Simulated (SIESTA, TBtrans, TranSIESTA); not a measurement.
**Transport through W chain with an S atom bridging one bond (relaxed at zero bias, lead layers held)**

Wanted: T(E) and the current-voltage curve of W chain with an S atom bridging one bond (relaxed at zero bias, lead layers held). The current runs along the third cell vector; the first and last atoms are layers of the leads.

Main program and level: SIESTA 5.4.2, TranSIESTA 5.4.2 and TBtrans 5.4.2; PBEsol, numerical atomic orbitals (DZP), PseudoDojo norm-conserving files converted to PSML; Green functions with half-infinite leads, in the first sound run; inputs show where later runs differ.

## Step 1: Starting point

The cell holds 13 atoms: 12 W and 1 S. Cell: a = 9.000 Å, b = 9.000 Å, c = 27.200 Å, α = 90.0°, β = 90.0°, γ = 90.0°. Regions: left electrode layer, 4 atoms (4 W); scattering region, 5 atoms (4 W and 1 S); right electrode layer, 4 atoms (4 W). Vacuum lies along a and b. The structure's axis is c.

## Step 2: Relaxing the channel

Contact distances set the coupling to the leads, so they are relaxed before any transport step; the lead layers are held so that they stay copies of the electrode cell.

The input, RELAX.fdf:

```
SystemLabel RELAX
NumberOfAtoms 13
NumberOfSpecies 2
%block ChemicalSpeciesLabel
  1 74 W
  2 16 S
%endblock ChemicalSpeciesLabel
LatticeConstant 1.0 Ang
%block LatticeVectors
  9.000000 0.000000 0.000000
  0.000000 9.000000 0.000000
  0.000000 0.000000 27.200000
%endblock LatticeVectors
AtomicCoordinatesFormat Ang
%block AtomicCoordinatesAndAtomicSpecies
  4.500000 4.500000 1.125000 1
  4.500000 4.500000 3.375000 1
  4.500000 4.500000 5.625000 1
  4.500000 4.500000 7.875000 1
  4.500000 4.500000 10.125000 1
  4.500000 4.500000 12.375000 1
  6.212087 4.500000 13.600000 2
  4.500000 4.500000 14.825000 1
  4.500000 4.500000 17.075000 1
  4.500000 4.500000 19.325000 1
  4.500000 4.500000 21.575000 1
  4.500000 4.500000 23.825000 1
  4.500000 4.500000 26.075000 1
%endblock AtomicCoordinatesAndAtomicSpecies
XC.Functional GGA
XC.Authors PBEsol
PAO.BasisSize DZP
PAO.EnergyShift 0.01 Ry
PAO.SplitNorm 0.15
Mesh.Cutoff 300 Ry
ElectronicTemperature 800 K
Spin non-polarized
MaxSCFIterations 100
SCF.MustConverge false
SCF.DM.Tolerance 0.0002
SCF.H.Tolerance 0.002 eV
SCF.Mixer.Method Pulay
SCF.Mixer.Weight 0.1
SCF.Mixer.History 10
WriteMullikenPop 1
%block kgrid.MonkhorstPack
  1 0 0 0.0
  0 1 0 0.0
  0 0 4 0.0
%endblock kgrid.MonkhorstPack
MD.TypeOfRun Broyden
MD.Steps 40
MD.MaxForceTol 0.05 eV/Ang
MD.MaxDispl 0.15 Ang
Geometry.Must.Converge false
WriteForces true
WriteMDXmol true
%block Geometry.Constraints
  atom [1 -- 4]
  atom [10 -- 13]
%endblock Geometry.Constraints
```

The run is started by

```
$ OMP_NUM_THREADS=1 mpirun -n 4 siesta RELAX.fdf > relax.out
```

What it wrote:

```text
[set-up: chosen lines alone; mixer, timer, moment and ruler lines and repeats of a warning are left out throughout]
                           *  WELCOME TO SIESTA  *
reinit: Reading from file RELAX.fdf
reinit: System Label: RELAX
Semicore shell(s) with  8 electrons included in the valence for W
%block PAO.Basis                 # Define Basis set
# WARNING: This information might be incomplete!
W                     5                    # Species label, number of l-shells
 n=5   0   1                         # n, l, Nzeta
   2.777
   1.000
 n=6   0   2                         # n, l, Nzeta
   6.655      4.917
   1.000      1.000
 n=5   1   1                         # n, l, Nzeta
   3.293
   1.000
 n=6   1   1                         # n, l, Nzeta
   6.655
   1.000
 n=5   2   2                         # n, l, Nzeta
   5.635      3.909
   1.000      1.000
S                     2                    # Species label, number of l-shells
 n=3   0   2                         # n, l, Nzeta
   4.449      3.088
   1.000      1.000
 n=3   1   2 P   1                   # n, l, Nzeta, Polarization, NzetaPol
   5.490      3.843
   1.000      1.000
%endblock PAO.Basis
siesta: System type = chain
initatomlists: Number of atoms, orbitals, and projectors:     13   241   402
redata: Spin configuration                          = none
redata: Mesh Cutoff                                 =   300.0000 Ry
redata: Max. number of SCF Iter                     =      100
Total number of electrons:   174.000000
siesta: k-grid: Number of k-points = 3
  [ 1 -- 4 ]
  [ 10 -- 13 ]
                        Begin Broyden opt. move =      0
Attempting to read DM from file... Failed...
InitMesh: MESH = 96 x 96 x 288 = 2654208
InitMesh: Mesh cutoff (required, used) =   300.000   309.848 Ry
[...]
iscf     Eharris(eV)        E_KS(eV)     FreeEng(eV)     dDmax    Ef(eV) dHmax(eV)
   scf:    1   -24908.426919   -24961.956582   -24962.297160  0.891436 -2.334819  7.422669
   scf:    2   -24957.056238   -24962.106028   -24962.454937  0.137889 -2.629186 11.579770
   scf:    3   -24953.032371   -24963.385086   -24963.735997  0.172860 -2.709976 10.067868
   scf:    4   -24966.736204   -24968.385740   -24968.759009  0.228178 -3.437759  3.155520
   scf:    5   -24969.066725   -24969.249446   -24969.622385  0.076049 -3.533345  3.117027
   scf:    6   -24969.725282   -24969.560643   -24969.936788  0.037853 -3.570820  1.298420
   scf:    7   -24969.729263   -24969.689813   -24970.070786  0.033620 -3.633020  0.543515
   scf:    8   -24969.725015   -24969.713835   -24970.094574  0.011910 -3.651535  0.234405
   scf:    9   -24969.733398   -24969.731022   -24970.112479  0.015272 -3.668043  0.278608
   scf:   10   -24969.749290   -24969.743464   -24970.124054  0.010443 -3.660154  0.059289
   scf:   11   -24969.735147   -24969.741970   -24970.121902  0.007131 -3.646964  0.178544
   scf:   12   -24969.743048   -24969.744730   -24970.125087  0.006194 -3.649853  0.038944
[... 220 or more further cycles, with the geometry moves between them ...]
   scf:    1   -24970.378551   -24970.387263   -24970.786702  0.011851 -3.669391  0.669795
   scf:    2   -24699.212758   -24880.522760   -24880.964186  0.528623 -3.648751 32.657542
   scf:    3   -24972.049862   -24970.416612   -24970.815542  0.508881 -3.668945  0.166580
   scf:    4   -24970.417748   -24970.418121   -24970.817388  0.006115 -3.668736  0.052822
   scf:    5   -24970.417922   -24970.418169   -24970.817469  0.001489 -3.668625  0.037412
   scf:    6   -24970.418176   -24970.418221   -24970.817559  0.000551 -3.668458  0.022713
   scf:    7   -24970.418178   -24970.418229   -24970.817620  0.000629 -3.668006  0.011790
   scf:    8   -24970.418216   -24970.418225   -24970.817634  0.000243 -3.667906  0.007255
   scf:    9   -24970.418178   -24970.418215   -24970.817640  0.000432 -3.667695  0.012523
   scf:   10   -24970.418219   -24970.418217   -24970.817645  0.000078 -3.667693  0.009201
   scf:   11   -24970.418188   -24970.418204   -24970.817652  0.000231 -3.667654  0.002267
   scf:   12   -24970.418192   -24970.418198   -24970.817653  0.000070 -3.667658  0.000720
SCF Convergence by DM+H criterion
max |DM_out - DM_in|         :     0.0000701344
max |H_out - H_in|      (eV) :     0.0007199955
SCF cycle converged after 12 iterations
[...]
siesta: E_KS(eV) =           -24970.4182
[...]
Max    0.041902    constrained
[...]
outcoor: Relaxed atomic coordinates (Ang):
[...]
siesta: Final energy (eV):
siesta:  Band Struct. =   -5324.390785
siesta:       Kinetic =    6839.909926
siesta:       Hartree =   17921.790234
siesta:         Edftu =       0.000000
siesta:       Eso     =       0.000000
siesta:    Ext. field =       0.000000
siesta:         Exch. =   -5048.766391
siesta:         Corr. =    -383.616345
siesta:     Bulk bias =       0.000000
siesta:   Exch.-corr. =   -5432.382736
siesta:  Ion-electron =  -44242.837659
siesta:       Ion-ion =     -56.897963
siesta:       Ekinion =       0.000000
siesta: D3 dispersion =       0.000000
siesta:         Total =  -24970.418198
siesta:         Fermi =      -3.667658
siesta: Atomic forces (eV/Ang):
siesta:      1   -0.003776   -0.000000   -0.221834
siesta:      2    0.005597    0.000000    0.050450
siesta:      3   -0.009442   -0.000000    0.173245
siesta:      4    0.041501    0.000000   -0.019300
siesta:      5   -0.008038   -0.000000    0.027888
siesta:      6   -0.021861    0.000000   -0.030372
siesta:      7   -0.011048    0.000000   -0.000758
siesta:      8   -0.023712   -0.000000    0.041902
siesta:      9   -0.007309    0.000001   -0.031091
siesta:     10    0.041161   -0.000000    0.011873
siesta:     11   -0.009421    0.000000   -0.172013
siesta:     12    0.005624   -0.000000   -0.050893
siesta:     13   -0.003824    0.000000    0.221917
siesta: ----------------------------------------
siesta:    Tot   -0.004546    0.000000    0.001015
[...]
WARNING: BASIS_ENTHALPY and BASIS_HARRIS_ENTHALPY files are deprecated. They will be removed in future releases.
[...]
Mulliken Atomic Populations:
Atom #   charge [q] valence [e]  Species
     1     0.002019   13.997981  W
     2    -0.003891   14.003891  W
     3     0.003882   13.996118  W
     4     0.003149   13.996851  W
     5    -0.005019   14.005019  W
     6     0.080039   13.919961  W
     7    -0.160513    6.160513  S
     8     0.080165   13.919835  W
     9    -0.004884   14.004884  W
    10     0.003071   13.996929  W
    11     0.003847   13.996153  W
    12    -0.003867   14.003867  W
    13     0.002003   13.997997  W
--------------------
 Total    -0.000000
[...]
Job completed
Job completed
```

Elapsed: 3 min, on 4 MPI ranks of Arm Neoverse V2, shared host; peak memory 1.1 GiB.

Step by step:

```csv
step,energy less that of the first step (eV)
1,0.0000
2,-0.6382
3,-0.6812
4,-0.6938
5,-0.6959
6,-0.6199
7,-0.6645
8,-0.6710
9,-0.6706
10,-0.6687
11,-0.6724
12,-0.6723
13,-0.6744
14,-0.6746
15,-0.6745
16,-0.6707
17,-0.6698
```

The atoms that moved most (Å):

```csv
atom,dx,dy,dz,length
S7,0.188,0.000,0.000,0.188
W9,-0.078,0.000,-0.014,0.079
W5,-0.078,0.000,0.014,0.079
W8,-0.046,0.000,-0.024,0.052
W6,-0.046,0.000,0.023,0.052
```

Final coordinates:

```cif
data_structure
_symmetry_space_group_name_H-M 'P 1'
_symmetry_Int_Tables_number 1
_cell_length_a 9.0000
_cell_length_b 9.0000
_cell_length_c 27.2000
_cell_angle_alpha 90.000
_cell_angle_beta 90.000
_cell_angle_gamma 90.000
_cell_volume 2203.20
loop_
_atom_site_label
_atom_site_type_symbol
_atom_site_fract_x
_atom_site_fract_y
_atom_site_fract_z
_atom_site_occupancy
W1 W 0.50000 0.50000 0.04136 1
W2 W 0.50000 0.50000 0.12408 1
W3 W 0.50000 0.50000 0.20680 1
W4 W 0.50000 0.50000 0.28952 1
W5 W 0.49137 0.50000 0.37274 1
W6 W 0.49490 0.50000 0.45582 1
S7 S 0.71116 0.50000 0.50000 1
W8 W 0.49490 0.50000 0.54415 1
W9 W 0.49137 0.50000 0.62726 1
W10 W 0.50000 0.50000 0.71048 1
W11 W 0.50000 0.50000 0.79320 1
W12 W 0.50000 0.50000 0.87592 1
W13 W 0.50000 0.50000 0.95864 1
```

Numbers from this step:

```yaml
free_energy: -24970.8177 eV
fermi_energy: -3.668 eV
orbitals: 241
largest_force_component_on_a_free_atom: 0.04190 eV/Å
geometry_steps: 18
```

The path lists 17 of the run's 18 geometries; the energy of the last one is missing from the table. From the first geometry to the last the energy changes by -0.673 eV.

## Step 3: Bulk run of the lead

This step: PBEsol, numerical atomic orbitals (DZP), PseudoDojo norm-conserving files converted to PSML; periodic bulk run (SIESTA 5.4.2).

System of this step: principal layer of the lead. The cell holds 4 atoms: 4 W. Cell: a = 9.000 Å, b = 9.000 Å, c = 9.000 Å, α = 90.0°, β = 90.0°, γ = 90.0°. Vacuum lies along a and b. The structure's axis is c.

First the electrode alone: a periodic run of one principal layer, saved for the self-energies. Its Fermi level is the reference for all that follows.

The input, ELEC.fdf:

```
SystemLabel ELEC
NumberOfAtoms 4
NumberOfSpecies 2
%block ChemicalSpeciesLabel
  1 74 W
  2 16 S
%endblock ChemicalSpeciesLabel
LatticeConstant 1.0 Ang
%block LatticeVectors
  9.000000 0.000000 0.000000
  0.000000 9.000000 0.000000
  0.000000 0.000000 9.000000
%endblock LatticeVectors
AtomicCoordinatesFormat Ang
%block AtomicCoordinatesAndAtomicSpecies
  4.500000 4.500000 1.125000 1
  4.500000 4.500000 3.375000 1
  4.500000 4.500000 5.625000 1
  4.500000 4.500000 7.875000 1
%endblock AtomicCoordinatesAndAtomicSpecies
XC.Functional GGA
XC.Authors PBEsol
PAO.BasisSize DZP
PAO.EnergyShift 0.01 Ry
PAO.SplitNorm 0.15
Mesh.Cutoff 300 Ry
ElectronicTemperature 300 K
Spin non-polarized
MaxSCFIterations 200
SCF.MustConverge true
SCF.DM.Tolerance 0.0001
SCF.H.Tolerance 0.001 eV
SCF.Mixer.Method Pulay
SCF.Mixer.Weight 0.1
SCF.Mixer.History 10
WriteMullikenPop 1
%block kgrid.MonkhorstPack
  1 0 0 0.0
  0 1 0 0.0
  0 0 34 0.0
%endblock kgrid.MonkhorstPack
Diag.ParallelOverK true
TS.HS.Save true
TS.DE.Save true
```

The run is started by

```
$ OMP_NUM_THREADS=1 mpirun -n 4 siesta ELEC.fdf > main.lead.out
```

What it wrote:

```text
[set-up: chosen lines alone; mixer, timer, moment and ruler lines and repeats of a warning are left out throughout]
                           *  WELCOME TO SIESTA  *
reinit: Reading from file ELEC.fdf
reinit: System Label: ELEC
Semicore shell(s) with  8 electrons included in the valence for W
%block PAO.Basis                 # Define Basis set
# WARNING: This information might be incomplete!
W                     5                    # Species label, number of l-shells
 n=5   0   1                         # n, l, Nzeta
   2.777
   1.000
 n=6   0   2                         # n, l, Nzeta
   6.655      4.917
   1.000      1.000
 n=5   1   1                         # n, l, Nzeta
   3.293
   1.000
 n=6   1   1                         # n, l, Nzeta
   6.655
   1.000
 n=5   2   2                         # n, l, Nzeta
   5.635      3.909
   1.000      1.000
S                     2                    # Species label, number of l-shells
 n=3   0   2                         # n, l, Nzeta
   4.449      3.088
   1.000      1.000
 n=3   1   2 P   1                   # n, l, Nzeta, Polarization, NzetaPol
   5.490      3.843
   1.000      1.000
%endblock PAO.Basis
siesta: System type = chain
initatomlists: Number of atoms, orbitals, and projectors:      4    76   128
redata: Spin configuration                          = none
redata: Mesh Cutoff                                 =   300.0000 Ry
redata: Max. number of SCF Iter                     =      200
Total number of electrons:    56.000000
siesta: k-grid: Number of k-points = 18
Attempting to read DM from file... Failed...
InitMesh: MESH = 96 x 96 x 96 = 884736
InitMesh: Mesh cutoff (required, used) =   300.000   314.456 Ry
[...]
iscf     Eharris(eV)        E_KS(eV)     FreeEng(eV)     dDmax    Ef(eV) dHmax(eV)
   scf:    1    -8206.133856    -8220.873617    -8220.890991  0.815929 -2.321804  6.080395
   scf:    2    -8222.224951    -8221.572576    -8221.589992  0.078589 -2.599376  4.798393
   scf:    3    -8223.395811    -8222.708927    -8222.726171  0.238966 -3.563040  0.583637
   scf:    4    -8222.739139    -8222.735980    -8222.751613  0.043870 -3.776448  0.534628
   scf:    5    -8222.739364    -8222.748058    -8222.765888  0.045660 -3.587787  0.235045
   scf:    6    -8222.748608    -8222.748346    -8222.766201  0.002379 -3.597371  0.211059
   scf:    7    -8222.753172    -8222.752602    -8222.770215  0.013264 -3.636309  0.060444
   scf:    8    -8222.752499    -8222.752554    -8222.770082  0.000553 -3.638769  0.072523
   scf:    9    -8222.752484    -8222.752647    -8222.770536  0.003311 -3.627350  0.000904
mix: Pulay -- inversion failed, > SVD [rank/size] 5 / 8
   scf:   10    -8222.752642    -8222.752644    -8222.770536  0.000023 -3.627223  0.001408
   scf:   11    -8222.752650    -8222.752647    -8222.770536  0.000037 -3.627338  0.000617
SCF Convergence by DM+H criterion
max |DM_out - DM_in|         :     0.0000370820
max |H_out - H_in|      (eV) :     0.0006172745
SCF cycle converged after 11 iterations
[...]
siesta: E_KS(eV) =            -8222.7526
[...]
Max    0.000001    constrained
[...]
siesta: Final energy (eV):
siesta:  Band Struct. =   -1748.239713
siesta:       Kinetic =    2246.602315
siesta:       Hartree =    5842.546321
siesta:         Edftu =       0.000000
siesta:       Eso     =       0.000000
siesta:    Ext. field =       0.000000
siesta:         Exch. =   -1657.317233
siesta:         Corr. =    -125.002783
siesta:     Bulk bias =       0.000000
siesta:   Exch.-corr. =   -1782.320015
siesta:  Ion-electron =  -14452.261610
siesta:       Ion-ion =     -77.319657
siesta:       Ekinion =       0.000000
siesta: D3 dispersion =       0.000000
siesta:         Total =   -8222.752647
siesta:         Fermi =      -3.627338
[...]
WARNING: BASIS_ENTHALPY and BASIS_HARRIS_ENTHALPY files are deprecated. They will be removed in future releases.
[...]
Mulliken Atomic Populations:
Atom #   charge [q] valence [e]  Species
     1    -0.000000   14.000000  W
     2    -0.000000   14.000000  W
     3     0.000000   14.000000  W
     4     0.000000   14.000000  W
--------------------
 Total     0.000000
[...]
Job completed
Job completed
```

Run time: 4.2 s. Hardware: 4 MPI ranks; peak memory 0.76 GiB.

Numbers from this step:

```yaml
free_energy: -8222.7705 eV
fermi_energy: -3.627 eV
orbitals: 76
largest_coupling_past_the_next_principal_layer: 0 eV
```

SIESTA lists orbital radii in bohr. The longest on the lead's atoms, 6.66 bohr, is 3.52 Å, so two such orbitals overlap up to 7.04 Å; the nearest atoms of layers two apart are 11.25 Å apart. The projectors of the pseudopotentials let the Hamiltonian reach a little farther than the overlap.

A principal layer may touch only the next one. The stored Hamiltonian has no element past the next layer.

[end of part 1 of 6]

[Logs are printed without paths, hosts, clocks, repeated set-up lines and the standing remarks that a program may print on its own settings, such as how far it seeks lower states.]

[Hosts, paths, dates, database ids (printed as entryN), source tags and the programs' standing remarks are cut or masked in the printed files.]

[The hand estimate by Mott's formula is printed only where it lies within 25 % of the full integral.]
